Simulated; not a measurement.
# SiGe2 (model cell, started as cuprite): phonon inputs changed

Aim: a phonon run on SiGe2 (model cell, started as cuprite) at the usual settings, then tests of other inputs against it.

Main program and level: unnamed code; DFT r2SCAN, scalar-relativistic, plane waves, PAW.

This is a report of a sequence of runs, with most program output left out.

The structure was built from a prototype and need not be the compound's stable phase.

### 1. The starting structure

It takes space group Pn-3m (No. 224, cubic). Conventional cell: a = 5.288 Å, b = 5.288 Å, c = 5.288 Å, α = 90.00°, β = 90.00°, γ = 90.00°. Si has 4 Ge at 2.29 Å nearest. Nearest to Ge lie 2 Si at 2.29 Å. Farther neighbours are not listed.

### 2. Linear response at the zone centre

The cell comes from relaxations at this level that are not shown. The zone centre comes first: it holds the modes that light can see, as far as symmetry allows. No field response is asked, since the mesh shows no gap.

Contents of input.yaml:

```yaml
crystal:
  lattice:
    - [5.2880224348, 0.0, 0.0]
    - [0.0, 5.2880224348, 0.0]
    - [0.0, 0.0, 5.2880224348]
  atoms:
    - { symbol: Si, position: [0.0, 0.0, 0.0] }
    - { symbol: Si, position: [0.5, 0.5, 0.5] }
    - { symbol: Ge, position: [0.25, 0.25, 0.25] }
    - { symbol: Ge, position: [0.75, 0.75, 0.25] }
    - { symbol: Ge, position: [0.75, 0.25, 0.75] }
    - { symbol: Ge, position: [0.25, 0.75, 0.75] }
kpoints:
  mp_grid: { grid: [8, 8, 8] }
hamiltonian:
  xc: r2scan
scf:
  occupations: { method: methfessel_paxton, width: 0.2 }
output:
  eigenvalues: true
phonons:
  method: dfpt
```

Launch:

```bash
> dft run input.yaml --threads 8 --pin off --max-ram 14336MiB --backend cpu --events-out ev --progress --plain --runs-dir out
```

Elapsed: 4 min, on 8 threads of Arm Neoverse N1, shared host; peak memory 5.1 GiB; 32 min of CPU time.

This step gave:

```
volume per atom                                         : 24.64 Å³
gap on the k-mesh                                       : 0 eV
sum-rule residual before enforcement                    : 1.04e-4 eV/Å²
point group                                             : m-3m
highest optical mode at the zone centre (no LO-TO term) : 437.1 cm⁻¹
lowest optical zone-centre mode                         : -151.7 cm⁻¹
```

Patterns of degenerate modes are one choice out of their space. The modes at Γ (shares of kinetic energy by element, %) (negative means imaginary):

| mode | frequency (cm⁻¹) | symmetry | Si % | Ge % |
| --- | --- | --- | --- | --- |
| 1 | -151.7 | T2u | 0 | 100 |
| 2 | -151.7 | T2u | 0 | 100 |
| 3 | -151.7 | T2u | 0 | 100 |
| 4 | -141.2 | Eu | 0 | 100 |
| 5 | -141.2 | Eu | 0 | 100 |
| 6 | -107.9 | T1u | 27 | 73 |
| 7 | -107.9 | T1u | 27 | 73 |
| 8 | -107.9 | T1u | 27 | 73 |
| 9 | 0.0 | acoustic | 16 | 84 |
| 10 | 0.0 | acoustic | 16 | 84 |
| 11 | 0.0 | acoustic | 16 | 84 |
| 12 | 287.8 | A2u | 0 | 100 |
| 13 | 302.4 | T2g | 100 | 0 |
| 14 | 302.4 | T2g | 100 | 0 |
| 15 | 302.4 | T2g | 100 | 0 |
| 16 | 437.1 | T1u | 57 | 43 |
| 17 | 437.1 | T1u | 57 | 43 |
| 18 | 437.1 | T1u | 57 | 43 |

Displacements in mode 1 (-151.7 cm⁻¹), the largest set to 1:
```
Si1  0.00  0.00  0.00
Si2  0.00  0.00  0.00
Ge3 -1.00  0.59  0.41
Ge4 -0.20 -0.20 -0.41
Ge5  0.20 -0.59 -0.80
Ge6  1.00  0.20  0.80
```

Displacements in mode 15 (302.4 cm⁻¹), the largest set to 1:
```
Si1 -0.27  0.39 -1.00
Si2  0.27 -0.39  1.00
Ge3  0.00  0.00  0.00
Ge4  0.00  0.00  0.00
Ge5  0.00  0.00  0.00
Ge6  0.00  0.00  0.00
```

Before it was imposed, the acoustic sum rule was missed by 1.0e-4 eV/Å². Small misses are needed for a sound result but don't prove that mesh and cutoff are converged. The lowest optical mode is imaginary, 151.7i cm⁻¹, so the energy falls along it.

### 3. Phonons on a q mesh

Stability and thermal properties need the whole zone. Linear response on a 2×2×2 q mesh gives force constants as far as a supercell of that size would.

Edit input.yaml of step 2 so:

```diff
@@ -22 +22,8 @@
   method: dfpt
+  qmesh: [2, 2, 2]
+  temperatures: { t_max: 1000, t_step: 50 }
+  qpath:
+    path:
+      - [[0.0, 0.0, 0.0], [0.0, 0.5, 0.0], [0.5, 0.5, 0.0], [0.0, 0.0, 0.0], [0.5, 0.5, 0.5], [0.0, 0.5, 0.0]]
+      - [[0.5, 0.5, 0.5], [0.5, 0.5, 0.0]]
+    npoints: 10
```

Elapsed: 23 min, on 8 threads; peak memory 6 GiB.

This step gave:

* lowest frequency on the path: -179.5 cm⁻¹
* highest frequency on the path or at a solved wavevector: 439.8 cm⁻¹
* lowest mode on the q mesh (acoustic modes at Γ apart): -179.6 cm⁻¹

Frequencies (cm⁻¹) solved at each irreducible wavevector; negative means imaginary. Frequencies by wavevector, by row:

| q in reciprocal lattice units | star | mode 1 | mode 2 | mode 3 | mode 4 | mode 16 | mode 17 | mode 18 |
| --- | --- | --- | --- | --- | --- | --- | --- | --- |
| 0 0 0 | 1 | -151.7 | -151.7 | -151.7 | -141.2 | 437.1 | 437.1 | 437.1 |
| 0 0 -0.5 | 3 | -144.4 | -144.4 | -126.3 | -126.3 | 384.9 | 439.8 | 439.8 |
| 0 -0.5 -0.5 | 3 | -159.7 | -159.7 | -131.2 | -131.2 | 388 | 435.9 | 435.9 |
| -0.5 -0.5 -0.5 | 1 | -179.6 | -179.6 | -179.6 | -110.3 | 437.2 | 437.2 | 437.2 |

Symmetry leaves 4 wavevectors to solve. The lowest mode among them, the acoustic zeros apart, lies at q = (-0.5, -0.5, -0.5) and is imaginary, 179.6i cm⁻¹, so the energy falls along it.

### 4. Test: finite displacements in the unit cell alone

The change under test: finite displacements in the unit cell alone. Against the base run the input also has a cap on SCF iterations.

input.yaml, the sections that differ from step 3:

```yaml
scf:
  occupations: { method: methfessel_paxton, width: 0.2 }
  max_iter: 90
phonons:
  method: fd
# crystal, kpoints, hamiltonian, output: as in step 3
```

The job ended after 0.03 s (8 threads; peak memory 0.036 GiB).

The program refused the input before any cycle.

The program's message: “Error: invalid value for `phonons.supercell`: required by the finite-displacement method on a deck with neither qmesh nor qpoints — the diagonal repeat sets the real-space truncation of the force cons …”

The fault put into the input: finite displacements without a supercell.

### 5. Test: listed wavevectors

The change under test: listed wavevectors. Wavevectors can be solved one by one, with no interpolation.

Edit input.yaml of step 4 so:

```diff
@@ -18,3 +18,2 @@
   occupations: { method: methfessel_paxton, width: 0.2 }
-  max_iter: 90
 output:
@@ -22,2 +21,3 @@
 phonons:
-  method: fd
+  method: dfpt
+  qpoints: [[0.5, 0, 0], [0.5, 0.5, 0], [0.25, 0, 0]]
```

The job ended after 3.5 min (8 threads; peak memory 5.2 GiB).

The run was cut off at the time limit after its SCF cycle had converged; no result of it is taken.

### 6. What came out

```
highest optical mode at the zone centre (no LO-TO term), base : 437 cm⁻¹
lowest optical zone-centre mode, base                         : -152 cm⁻¹
```

What this shows: With finite displacements in the unit cell alone the run was refused at the start: finite displacements without a supercell. With listed wavevectors the run was stopped at its time limit after 210 s, which says nothing on the setting. The base run itself has imaginary modes: it ran to its end, but the structure is not a minimum. With no gap, or one that is small against the smearing, the frequencies hang on the k mesh and the smearing, most of all near Kohn anomalies. A phonon run warned that its eigensolver left some bands unconverged in a pass. The starting cell was built on a prototype and not taken from a measurement, so the phase need not exist. These are harmonic frequencies at zero temperature: anharmonic shifts, linewidths and thermal expansion are left out.

[Logs are printed without paths, hosts, clocks, repeated set-up lines and the standing remarks that a program may print on its own settings, such as how far it seeks lower states.]

[Hosts, paths, dates, database ids (printed as entryN), source tags and the programs' standing remarks are cut or masked in the printed files.]
